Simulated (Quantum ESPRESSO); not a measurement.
# AlNi3: valence-band photoemission, part 3 of 20

Aim: the valence spectrum of AlNi3 from He I to hard X-rays, and which orbitals make each feature.

Quantum ESPRESSO 7.5; DFT, PBE, plane waves, ultrasoft GBRV pseudopotentials, scalar-relativistic (the session's first sound run).

So far: Set-up; The base run: self-consistent run; The base run: levels for the DOS.

### 4. Projected DOS and spectra

projwfc.x splits the states by atom and shell, which the spectra need, since each shell has its own cross section.

projwfc.in reads:

```
&projwfc
  prefix = 'pes'
  outdir = './tmp'
  filpdos = 'pes'
  ngauss = 0
  degauss = 0.00735
  DeltaE = 0.05
  Emin = -13.77
  Emax = 28.23
/
```

The run is started by

```bash
OMP_NUM_THREADS=1 mpirun -n 4 projwfc.x -nk 4 -in projwfc.in > projwfc.out
```

What it wrote:

```text
[banner, memory and clock lines left out]
Program PROJWFC v.7.5 starts

          URL

     ./tmp/pes.save/

     IMPORTANT: XC functional enforced from input :
     Exchange-correlation= PBE
                           (   1   4   3   4   0   0   0)
     Any further DFT definition will be discarded
     Please, verify this is what you really want

     G-vector sticks info

     Check: negative core charge=   -0.000024

     Gaussian broadening (read from input): ngauss,degauss=   0    0.007350

     Calling projwave ....

  Problem Sizes
  natomwfc =           43
  nbnd     =           42
  nkstot   =          330
  npwx     =         1328
  nkb      =           63

     Atomic states used for projection
     (read from pseudopotential files):

     state #   1: atom   1 (Ni ), wfc  1 (l=0 m= 1)
     state #   2: atom   1 (Ni ), wfc  2 (l=1 m= 1)
     state #   3: atom   1 (Ni ), wfc  2 (l=1 m= 2)
     state #   4: atom   1 (Ni ), wfc  2 (l=1 m= 3)
     state #   5: atom   1 (Ni ), wfc  3 (l=2 m= 1)
     state #   6: atom   1 (Ni ), wfc  3 (l=2 m= 2)
     state #   7: atom   1 (Ni ), wfc  3 (l=2 m= 3)
     state #   8: atom   1 (Ni ), wfc  3 (l=2 m= 4)
     state #   9: atom   1 (Ni ), wfc  3 (l=2 m= 5)
     state #  10: atom   1 (Ni ), wfc  4 (l=0 m= 1)
     state #  11: atom   1 (Ni ), wfc  5 (l=1 m= 1)
     state #  12: atom   1 (Ni ), wfc  5 (l=1 m= 2)
     state #  13: atom   1 (Ni ), wfc  5 (l=1 m= 3)
     state #  14: atom   2 (Ni ), wfc  1 (l=0 m= 1)
     state #  15: atom   2 (Ni ), wfc  2 (l=1 m= 1)
     state #  16: atom   2 (Ni ), wfc  2 (l=1 m= 2)
[...]
state #  32: atom   3 (Ni ), wfc  3 (l=2 m= 2)
     state #  33: atom   3 (Ni ), wfc  3 (l=2 m= 3)
     state #  34: atom   3 (Ni ), wfc  3 (l=2 m= 4)
     state #  35: atom   3 (Ni ), wfc  3 (l=2 m= 5)
     state #  36: atom   3 (Ni ), wfc  4 (l=0 m= 1)
     state #  37: atom   3 (Ni ), wfc  5 (l=1 m= 1)
     state #  38: atom   3 (Ni ), wfc  5 (l=1 m= 2)
     state #  39: atom   3 (Ni ), wfc  5 (l=1 m= 3)
     state #  40: atom   4 (Al ), wfc  1 (l=0 m= 1)
     state #  41: atom   4 (Al ), wfc  2 (l=1 m= 1)
     state #  42: atom   4 (Al ), wfc  2 (l=1 m= 2)
     state #  43: atom   4 (Al ), wfc  2 (l=1 m= 3)

 k =   0.0000000000  0.0000000000  0.0000000000
==== e(   1) =   -87.00820 eV ====
     psi = 0.324*[#   1]+0.324*[#  14]+0.324*[#  27]+0.024*[#  40]+0.002*[#  10]
          +0.002*[#  23]+0.002*[#  36]
    |psi|^2 = 1.000
==== e(   2) =   -86.97480 eV ====
     psi = 0.331*[#   1]+0.331*[#  14]+0.331*[#  27]+0.002*[#  10]+0.002*[#  23]
          +0.002*[#  36]
    |psi|^2 = 1.000
==== e(   3) =   -86.97480 eV ====
     psi = 0.331*[#   1]+0.331*[#  14]+0.331*[#  27]+0.002*[#  10]+0.002*[#  23]
          +0.002*[#  36]
    |psi|^2 = 1.000
==== e(   4) =   -47.45935 eV ====
     psi = 0.129*[#   2]+0.129*[#  17]+0.129*[#  29]+0.101*[#   3]+0.101*[#   4]
          +0.101*[#  15]+0.101*[#  16]+0.101*[#  28]+0.101*[#  30]
    |psi|^2 = 1.000
==== e(   5) =   -47.45935 eV ====
     psi = 0.129*[#   2]+0.129*[#  17]+0.129*[#  29]+0.101*[#   3]+0.101*[#   4]
          +0.101*[#  15]+0.101*[#  16]+0.101*[#  28]+0.101*[#  30]
    |psi|^2 = 1.000
==== e(   6) =   -47.45935 eV ====
     psi = 0.129*[#   2]+0.129*[#  17]+0.129*[#  29]+0.101*[#   3]+0.101*[#   4]
          +0.101*[#  15]+0.101*[#  16]+0.101*[#  28]+0.101*[#  30]
    |psi|^2 = 1.000
==== e(   7) =   -47.37963 eV ====
     psi = 0.166*[#   3]+0.166*[#   4]+0.166*[#  15]+0.166*[#  16]+0.166*[#  28]
          +0.166*[#  30]
    |psi|^2 = 1.000
==== e(   8) =   -47.37963 eV ====
     psi = 0.166*[#   3]+0.166*[#   4]+0.166*[#  15]+0.166*[#  16]+0.166*[#  28]
          +0.166*[#  30]
    |psi|^2 = 1.000
==== e(   9) =   -47.37963 eV ====
     psi = 0.166*[#   3]+0.166*[#   4]+0.166*[#  15]+0.166*[#  16]+0.166*[#  28]
          +0.166*[#  30]
    |psi|^2 = 1.000
==== e(  10) =   -47.31071 eV ====
     psi = 0.202*[#   2]+0.202*[#  17]+0.202*[#  29]+0.064*[#   3]+0.064*[#   4]
          +0.064*[#  15]+0.064*[#  16]+0.064*[#  28]+0.064*[#  30]+0.001*[#  11]
          +0.001*[#  26]+0.001*[#  38]
    |psi|^2 = 1.000
==== e(  11) =   -47.31071 eV ====
     psi = 0.202*[#   2]+0.202*[#  17]+0.202*[#  29]+0.064*[#   3]+0.064*[#   4]
          +0.064*[#  15]+0.064*[#  16]+0.064*[#  28]+0.064*[#  30]+0.001*[#  11]
          +0.001*[#  26]+0.001*[#  38]
    |psi|^2 = 1.000
==== e(  12) =   -47.31071 eV ====
     psi = 0.202*[#   2]+0.202*[#  17]+0.202*[#  29]+0.064*[#   3]+0.064*[#   4]
          +0.064*[#  15]+0.064*[#  16]+0.064*[#  28]+0.064*[#  30]+0.001*[#  11]
          +0.001*[#  26]+0.001*[#  38]
    |psi|^2 = 1.000
==== e(  13) =     5.97157 eV ====
     psi = 0.391*[#  40]+0.192*[#  10]+0.192*[#  23]+0.192*[#  36]+0.008*[#   1]
          +0.008*[#  14]+0.008*[#  27]+0.002*[#   5]+0.002*[#  21]+0.002*[#  34]

    |psi|^2 = 0.998
==== e(  14) =    11.68778 eV ====
     psi = 0.281*[#   5]+0.210*[#  21]+0.210*[#  34]+0.070*[#  18]+0.070*[#  31]
          +0.057*[#  40]+0.029*[#  10]+0.029*[#  23]+0.029*[#  36]
    |psi|^2 = 0.986
==== e(  15) =    12.41466 eV ====
     psi = 0.256*[#   8]+0.197*[#  18]+0.197*[#  31]+0.079*[#  21]+0.079*[#  34]
          +0.046*[#  10]+0.046*[#  23]+0.046*[#  36]+0.020*[#   5]
    |psi|^2 = 0.965
==== e(  16) =    12.41466 eV ====
     psi = 0.256*[#   8]+0.197*[#  18]+0.197*[#  31]+0.079*[#  21]+0.079*[#  34]
          +0.046*[#  10]+0.046*[#  23]+0.046*[#  36]+0.020*[#   5]
    |psi|^2 = 0.965
[...]
+0.132*[#  35]+0.061*[#   9]+0.061*[#  19]+0.061*[#  33]
[...]
+0.132*[#  35]+0.061*[#   9]+0.061*[#  19]+0.061*[#  33]
[...]
+0.132*[#  35]+0.061*[#   9]+0.061*[#  19]+0.061*[#  33]
[...]
+0.032*[#  20]+0.032*[#  22]+0.032*[#  32]+0.032*[#  35]
[...]
+0.032*[#  20]+0.032*[#  22]+0.032*[#  32]+0.032*[#  35]
[...]
+0.032*[#  20]+0.032*[#  22]+0.032*[#  32]+0.032*[#  35]
[...]
+0.029*[#   8]
[...]
+0.029*[#   8]
[...]
+0.167*[#  35]
[...]
+0.167*[#  35]
[...]
+0.167*[#  35]
[...]
+0.086*[#  24]+0.086*[#  25]+0.086*[#  37]+0.086*[#  39]+0.057*[#  11]
          +0.057*[#  26]+0.057*[#  38]
[...]
+0.086*[#  24]+0.086*[#  25]+0.086*[#  37]+0.086*[#  39]+0.057*[#  11]
          +0.057*[#  26]+0.057*[#  38]
[...]
+0.086*[#  24]+0.086*[#  25]+0.086*[#  37]+0.086*[#  39]+0.057*[#  11]
          +0.057*[#  26]+0.057*[#  38]
[...]
+0.037*[#  21]+0.037*[#  34]+0.012*[#  18]+0.012*[#  31]+0.002*[#   1]
          +0.002*[#  14]+0.002*[#  27]
[...]
+0.156*[#  43]+0.002*[#  12]+0.002*[#  13]+0.002*[#  24]+0.002*[#  25]
          +0.002*[#  37]+0.002*[#  39]
[...]
+0.156*[#  43]+0.002*[#  12]+0.002*[#  13]+0.002*[#  24]+0.002*[#  25]
          +0.002*[#  37]+0.002*[#  39]
[...]
+0.156*[#  43]+0.002*[#  12]+0.002*[#  13]+0.002*[#  24]+0.002*[#  25]
          +0.002*[#  37]+0.002*[#  39]
[...]
+0.164*[#  39]
[...]
+0.164*[#  39]
[...]
+0.164*[#  39]
[...]
+0.002*[#  20]+0.002*[#  22]+0.002*[#  32]+0.002*[#  35]
[...]
+0.002*[#  20]+0.002*[#  22]+0.002*[#  32]+0.002*[#  35]
[...]
k =   0.0000000000  0.0000000000  0.0625000000
[...]
+0.001*[#  23]+0.001*[#  36]+0.001*[#  41]+0.001*[#  42]+0.001*[#  43]

[...]
+0.002*[#  36]
[...]
+0.002*[#  36]
[...]
+0.101*[#  15]+0.101*[#  16]+0.101*[#  28]+0.101*[#  30]
[...]
+0.101*[#  15]+0.101*[#  16]+0.101*[#  28]+0.101*[#  30]
[...]
+0.166*[#  30]
[...]
+0.064*[#  15]+0.064*[#  16]+0.064*[#  28]+0.064*[#  30]+0.001*[#  11]
          +0.001*[#  26]+0.001*[#  38]
[...]
+0.064*[#  15]+0.064*[#  16]+0.064*[#  28]+0.064*[#  30]+0.001*[#  11]
          +0.001*[#  26]+0.001*[#  38]
[...]
+0.001*[#  26]+0.001*[#  38]
[...]
+0.001*[#  25]+0.001*[#  37]+0.001*[#  39]
[...]
+0.002*[#   1]+0.002*[#  14]+0.002*[#  27]
[...]
k =   0.0000000000  0.0000000000  0.1250000000
[...]
+0.005*[#  25]+0.005*[#  37]+0.005*[#  39]
[...]
+0.002*[#  25]+0.002*[#  37]+0.002*[#  39]
[...]
+0.002*[#  25]+0.002*[#  37]+0.002*[#  39]
[...]
+0.001*[#  10]+0.001*[#  23]+0.001*[#  36]
[...]
+0.001*[#   1]+0.001*[#  14]+0.001*[#  27]
[...]
k =   0.0000000000  0.0000000000  0.1875000000
[...]
+0.007*[#  25]+0.007*[#  37]+0.007*[#  39]
[...]
+0.001*[#   1]+0.001*[#  14]+0.001*[#  27]
[...]
k =   0.0000000000  0.0000000000  0.2500000000
[...]
+0.001*[#  22]+0.001*[#  32]+0.001*[#  35]
[...]
+0.001*[#  22]+0.001*[#  32]+0.001*[#  35]
[...]
psi = 0.006*[#   9]+0.006*[#  19]+0.006*[#  33]
[...]
k =   0.0000000000  0.0000000000  0.3125000000
[...]
+0.005*[#  25]+0.005*[#  37]+0.005*[#  39]
[...]
+0.005*[#  25]+0.005*[#  37]+0.005*[#  39]
[...]
+0.002*[#  14]+0.002*[#  27]+0.001*[#   5]
[...]
+0.002*[#  22]+0.002*[#  32]+0.002*[#  35]
[...]
+0.002*[#  22]+0.002*[#  32]+0.002*[#  35]
[...]
psi = 0.007*[#   9]+0.007*[#  19]+0.007*[#  33]
[...]
k =   0.0000000000  0.0000000000  0.3750000000
[...]
psi = 0.007*[#   9]+0.007*[#  19]+0.007*[#  33]
[...]
k =   0.0000000000  0.0000000000  0.4375000000
[...]
psi = 0.007*[#   9]+0.007*[#  19]+0.007*[#  33]
[...]
+0.002*[#  22]+0.002*[#  32]+0.002*[#  35]
[...]
+0.002*[#  22]+0.002*[#  32]+0.002*[#  35]
[...]
k =   0.0000000000  0.0000000000 -0.5000000000
[...]
[... cut ...]
[#  24]+0.043*[#  25]+0.043*[#  37]
[...]
+0.005*[#  41]+0.005*[#  42]+0.005*[#  43]
[...]
+0.006*[#  10]+0.006*[#  23]+0.006*[#  36]
[...]
+0.003*[#  31]+0.001*[#  21]+0.001*[#  34]
[...]
+0.012*[#   9]+0.012*[#  19]+0.012*[#  33]
[...]
+0.004*[#  34]+0.001*[#  18]+0.001*[#  31]
[...]
+0.003*[#   5]+0.002*[#  21]+0.002*[#  34]
[...]
k =   0.3750000000  0.4375000000  0.4375000000
[...]
+0.001*[#  43]
[...]
psi = 0.331*[#   1]+0.331*[#  14]+0.331*[#  27]
[...]
+0.001*[#  17]+0.001*[#  29]
[...]
+0.002*[#  42]+0.002*[#  43]
[...]
+0.002*[#  28]+0.002*[#  30]
[...]
+0.165*[#  30]
[...]
+0.165*[#  30]
[...]
+0.001*[#  37]+0.001*[#  39]
[...]
+0.002*[#  38]
[...]
+0.002*[#  38]
[...]
+0.002*[#  43]
[...]
+0.002*[#  23]+0.002*[#  36]
[...]
+0.002*[#  36]+0.001*[#  11]+0.001*[#  26]+0.001*[#  38]
[...]
+0.005*[#  41]+0.005*[#  42]+0.005*[#  43]+0.004*[#   5]
[...]
+0.005*[#   5]+0.004*[#   9]+0.004*[#  19]+0.004*[#  33]
[...]
+0.053*[#  34]
[...]
+0.002*[#  33]+0.001*[#   2]+0.001*[#  17]+0.001*[#  29]
[...]
+0.003*[#  39]+0.001*[#  41]+0.001*[#  42]+0.001*[#  43]
    |psi|^2 = 0.993
==== e(  25) =    15.17692 eV ====
     psi = 0.222*[#   5]+0.168*[#  21]+0.168*[#  34]+0.087*[#   9]+0.087*[#  19]
[...]
+0.002*[#  42]+0.002*[#  43]
    |psi|^2 = 0.993
==== e(  26) =    15.42585 eV ====
     psi = 0.229*[#   9]+0.229*[#  19]+0.229*[#  33]+0.056*[#   5]+0.043*[#  21]
[...]
+0.004*[#   8]+0.003*[#  41]+0.003*[#  42]+0.003*[#  43]
    |psi|^2 = 0.994
==== e(  27) =    15.46943 eV ====
     psi = 0.251*[#   9]+0.251*[#  19]+0.251*[#  33]+0.024*[#   5]+0.018*[#  21]
[...]
+0.002*[#  26]+0.002*[#  38]
    |psi|^2 = 0.993
==== e(  28) =    15.94679 eV ====
     psi = 0.155*[#  11]+0.155*[#  26]+0.155*[#  38]+0.087*[#   5]+0.067*[#  21]
[...]
+0.002*[#  40]+0.002*[#   2]+0.002*[#  17]+0.002*[#  29]
    |psi|^2 = 0.993
==== e(  29) =    16.32080 eV ====
     psi = 0.120*[#   8]+0.106*[#   6]+0.106*[#   7]+0.106*[#  20]+0.106*[#  22]
[...]
+0.030*[#  34]
    |psi|^2 = 1.000
==== e(  30) =    16.59395 eV ====
     psi = 0.113*[#   8]+0.086*[#  18]+0.086*[#  31]+0.084*[#   6]+0.084*[#   7]
          +0.084*[#  20]+0.084*[#  22]+0.084*[#  32]+0.084*[#  35]+0.034*[#  21]
          +0.034*[#  34]+0.016*[#  41]+0.016*[#  42]+0.016*[#  43]+0.013*[#  12]
          +0.013*[#  13]+0.013*[#  24]+0.013*[#  25]+0.013*[#  37]+0.013*[#  39]
          +0.008*[#   5]+0.003*[#   9]+0.003*[#  19]+0.003*[#  33]
    |psi|^2 = 0.999
==== e(  31) =    16.65572 eV ====
     psi = 0.108*[#   8]+0.083*[#  18]+0.083*[#  31]+0.075*[#   6]+0.075*[#   7]
          +0.075*[#  20]+0.075*[#  22]+0.075*[#  32]+0.075*[#  35]+0.033*[#  21]
          +0.033*[#  34]+0.018*[#  41]+0.018*[#  42]+0.018*[#  43]+0.017*[#  12]
          +0.017*[#  13]+0.017*[#  24]+0.017*[#  25]+0.017*[#  37]+0.017*[#  39]
          +0.009*[#  11]+0.009*[#  26]+0.009*[#  38]+0.008*[#   5]+0.006*[#   9]
          +0.006*[#  19]+0.006*[#  33]
    |psi|^2 = 0.999
==== e(  32) =    20.22328 eV ====
     psi = 0.441*[#  40]+0.099*[#   9]+0.099*[#  19]+0.099*[#  33]+0.034*[#  10]
          +0.034*[#  23]+0.034*[#  36]+0.021*[#  41]+0.021*[#  42]+0.021*[#  43]
          +0.012*[#   6]+0.012*[
```

Run time: 3.5 s. Hardware: 4 MPI ranks of Arm Neoverse V2, shared host.

Numbers from this step:

| Property | Result |
| --- | --- |
| zero of energy | Fermi level |
| share of occupied states in no projected shell | 0.0058 of the occupied states in the window |
| DOS at the Fermi level | 3.472 states/eV/cell |

The DOS has structure finer than the step of the table below, so its rows give means over 1 eV, whole bins alone (the curve runs from -11.9 to 12.0 eV). Peaks (eV: height): total -3.2: 8.65, -1.0: 12.9; Ni 3d -2.2: 6.88, -1.0: 12.3; Ni 4p -3.2: 1.10, -2.5: 0.816, 7.9: 0.744, 8.8: 0.718; Al 3p -3.1: 0.568, 10.6: 0.381, 11.0: 0.368, 11.5: 0.336; Ni 4s -4.3: 0.352, 4.7: 0.385, 7.9: 0.457, 10.5: 0.355.

The DOS by E, zero at the Fermi level; means over each step; values in states/eV/cell:

```
E (eV)   total    Ni 3d   Ni 4p   Al 3p   Ni 4s    Al 3s
   -11  1.4e-5        0       0       0  8.2e-6   5.3e-6
   -10   0.131   9.0e-4  0.0153  0.0140  0.0614   0.0393
    -9   0.345  0.00429  0.0825  0.0602   0.119   0.0775
    -8   0.534   0.0158   0.185  0.0880   0.137    0.107
    -7   0.638   0.0484   0.246  0.0949   0.122    0.126
    -6   0.878    0.164   0.261   0.161   0.153    0.137
    -5    1.39    0.431   0.343   0.279   0.265   0.0642
    -4    2.60     1.60   0.370   0.250   0.294   0.0581
    -3    7.17     5.77   0.812   0.358   0.162  0.00411
    -2    6.62     5.87   0.547   0.122  0.0374  0.00323
    -1    9.99     9.43   0.369  0.0492  0.0849  0.00601
     0    3.80     3.33   0.357  0.0453  0.0373   0.0204
     1    1.39    0.870   0.313   0.150  0.0505  0.00660
     2    1.25    0.566   0.437   0.168  0.0592   0.0132
     3   0.761    0.245   0.347   0.120  0.0325  0.00930
     4   0.875    0.245   0.269   0.112   0.134    0.101
     5    1.34    0.302   0.436   0.160   0.305    0.110
     6    1.09    0.185   0.487   0.129   0.185   0.0681
     7    1.26    0.172   0.549   0.113   0.250   0.0880
     8    1.54    0.148   0.563   0.150   0.331    0.215
     9    1.32    0.106   0.489   0.211   0.259    0.122
    10    1.50    0.102   0.538   0.315   0.289   0.0769
    11    1.50   0.0746   0.537   0.309   0.294   0.0567
```

This run's widths, added to any smearing of the DOS itself: Gaussian 0.35 eV, Lorentzian 0.1 eV. The intensity by binding energy, zero at the Fermi level; values in % of the maximum within 13 eV:

```
binding energy (eV)  21.2 eV  40.8 eV  150 eV  1486.7 eV  5414.7 eV
               -1.0    0.828    0.807   0.805      0.815      0.883
               -0.5     1.88     1.83    1.83       1.85       1.97
                0.0     20.8     20.1    20.1       20.4       21.6
                0.5     65.6     64.3    64.2       64.6       66.1
                1.0     99.4     99.4    99.4       99.4       99.4
                1.5     60.7     60.1    60.1       60.1       59.0
                2.0     61.6     59.8    59.7       60.1       59.6
                2.5     58.9     56.1    55.9       56.9       61.7
                3.0     59.2     56.4    55.8       57.3       66.2
                3.5     37.4     34.7    34.1       36.5       57.0
                4.0     18.6     16.7    16.0       18.8       44.4
                4.5     13.5     11.1    10.2       13.5       43.5
                5.0     7.71     5.55    4.78       7.65       33.5
                5.5     4.29     2.77    2.21       4.23       22.2
                6.0     5.51     3.26    2.46       4.98       24.7
                6.5     4.07     2.03    1.37       3.58       21.1
                7.0     3.36     1.44   0.867       2.87       18.4
                7.5     3.23     1.26   0.668       2.82       19.9
                8.0     2.56     1.03   0.495       2.43       18.5
                8.5     1.99    0.840   0.377       2.07       16.6
                9.0     1.58    0.699   0.297       1.79       14.9
                9.5     1.18    0.559   0.232       1.48       12.7
               10.0    0.696    0.357   0.156      0.950       8.25
               10.5    0.149   0.0979  0.0700      0.180       1.18
               11.0   0.0779   0.0611  0.0541     0.0805      0.312
               11.5        -   0.0517  0.0473     0.0636      0.204
```

Maxima picked by a test of local sharpness, so broad peaks and shoulders can be missing; peaks within 0.45 eV of a curve's cut are left out. Valence peaks, by row:

```
photon energy (eV)  binding energy (eV)  height (% of the maximum within 13 eV)  main shell  its share (%)
              21.2                5.952                                   5.617       Ni 3d          38.97
              21.2                3.102                                    59.9       Ni 3d          91.14
              21.2                2.102                                   62.44       Ni 3d          94.38
              21.2                1.002                                     100       Ni 3d          97.68
              40.8                3.102                                   56.81       Ni 3d          98.08
              40.8                2.102                                   60.52       Ni 3d          99.39
              40.8                1.002                                     100       Ni 3d          99.71
               150                3.102                                   56.21       Ni 3d           99.3
               150                2.102                                   60.41       Ni 3d          99.75
               150                1.002                                     100       Ni 3d          99.88
              1487                5.902                                   5.129       Ni 3d          44.01
              1487                3.102                                   57.89       Ni 3d          95.13
              1487                2.102                                   60.81       Ni 3d          97.77
              1487                1.002                                     100       Ni 3d          98.55
              5415                7.552                                   19.94       Ni 4s          60.17
              5415                5.902                                   24.92       Ni 4s          53.84
              5415                4.302                                    45.3       Ni 4s          61.54
              5415                3.202                                   70.96       Ni 3d          67.33
              5415                1.002                                     100       Ni 3d          88.29
```

Shapes are the site's partial DOS without matrix elements, which overweights lines from ligand s bands. Table of intensity by emission energy less the core level's binding energy, zero at the Fermi level; read off at these points; values in % of the unpolarised maximum:

```
emission energy less the core level's binding energy (eV)  Ni L-alpha  Al K-beta  Al L2,3
                                                   -11.50       0.271      0.936   0.0154
                                                   -11.00       0.305       1.28   0.0253
                                                   -10.50       0.347       2.11    0.423
                                                   -10.00       0.405       5.37     22.4
                                                    -9.50       0.479       11.2     32.3
                                                    -9.00       0.578       16.9     39.4
                                                    -8.50       0.717       21.5     42.6
                                                    -8.00       0.922       24.5     50.5
                                                    -7.50        1.22       25.4     64.2
                                                    -7.00        1.66       27.7     62.1
                                                    -6.50        2.43       36.9     61.8
                                                    -6.00        3.68       44.1     91.2
                                                    -5.93        3.85       45.3     98.8
                                                    -5.50        4.60       55.9     15.6
                                                    -5.00        7.89       74.7     30.5
                                                    -4.50        14.2       77.8     48.9
                                                    -4.43        15.3       77.5     49.7
                                                    -4.00        22.7       72.3     25.5
                                                    -3.50        41.6       76.9     5.75
                                                    -3.13        59.5       99.4     2.23
                                                    -3.00        61.6       92.4     1.20
                                                    -2.50        65.6       58.3    0.900
                                                    -2.00        69.7       34.9     1.30
                                                    -1.50        75.5       24.1     2.23
                                                    -1.00        99.6       15.8     1.15
                                                    -0.50        71.5       12.0     9.72
                                                     0.00        30.7       7.06     5.44
                                                     0.50        9.32       2.59   0.0132
                                                     1.00        4.63       1.60  0.00663
```

[end of part 3 of 20]

[Logs are printed without paths, hosts, clocks, repeated set-up lines and the standing remarks that a program may print on its own settings, such as how far it seeks lower states.]

[Hosts, paths, dates, database ids (printed as entryN), source tags and the programs' standing remarks are cut or masked in the printed files.]

[Maps of the electrostatic potential energy from the unnamed code leave out the sawtooth potential of an applied field or a dipole correction, so their vacuum need not be flat; work functions include it.]

[Peak lists hold at most the 14 tallest peaks of each spectrum; further lines can be left out.]
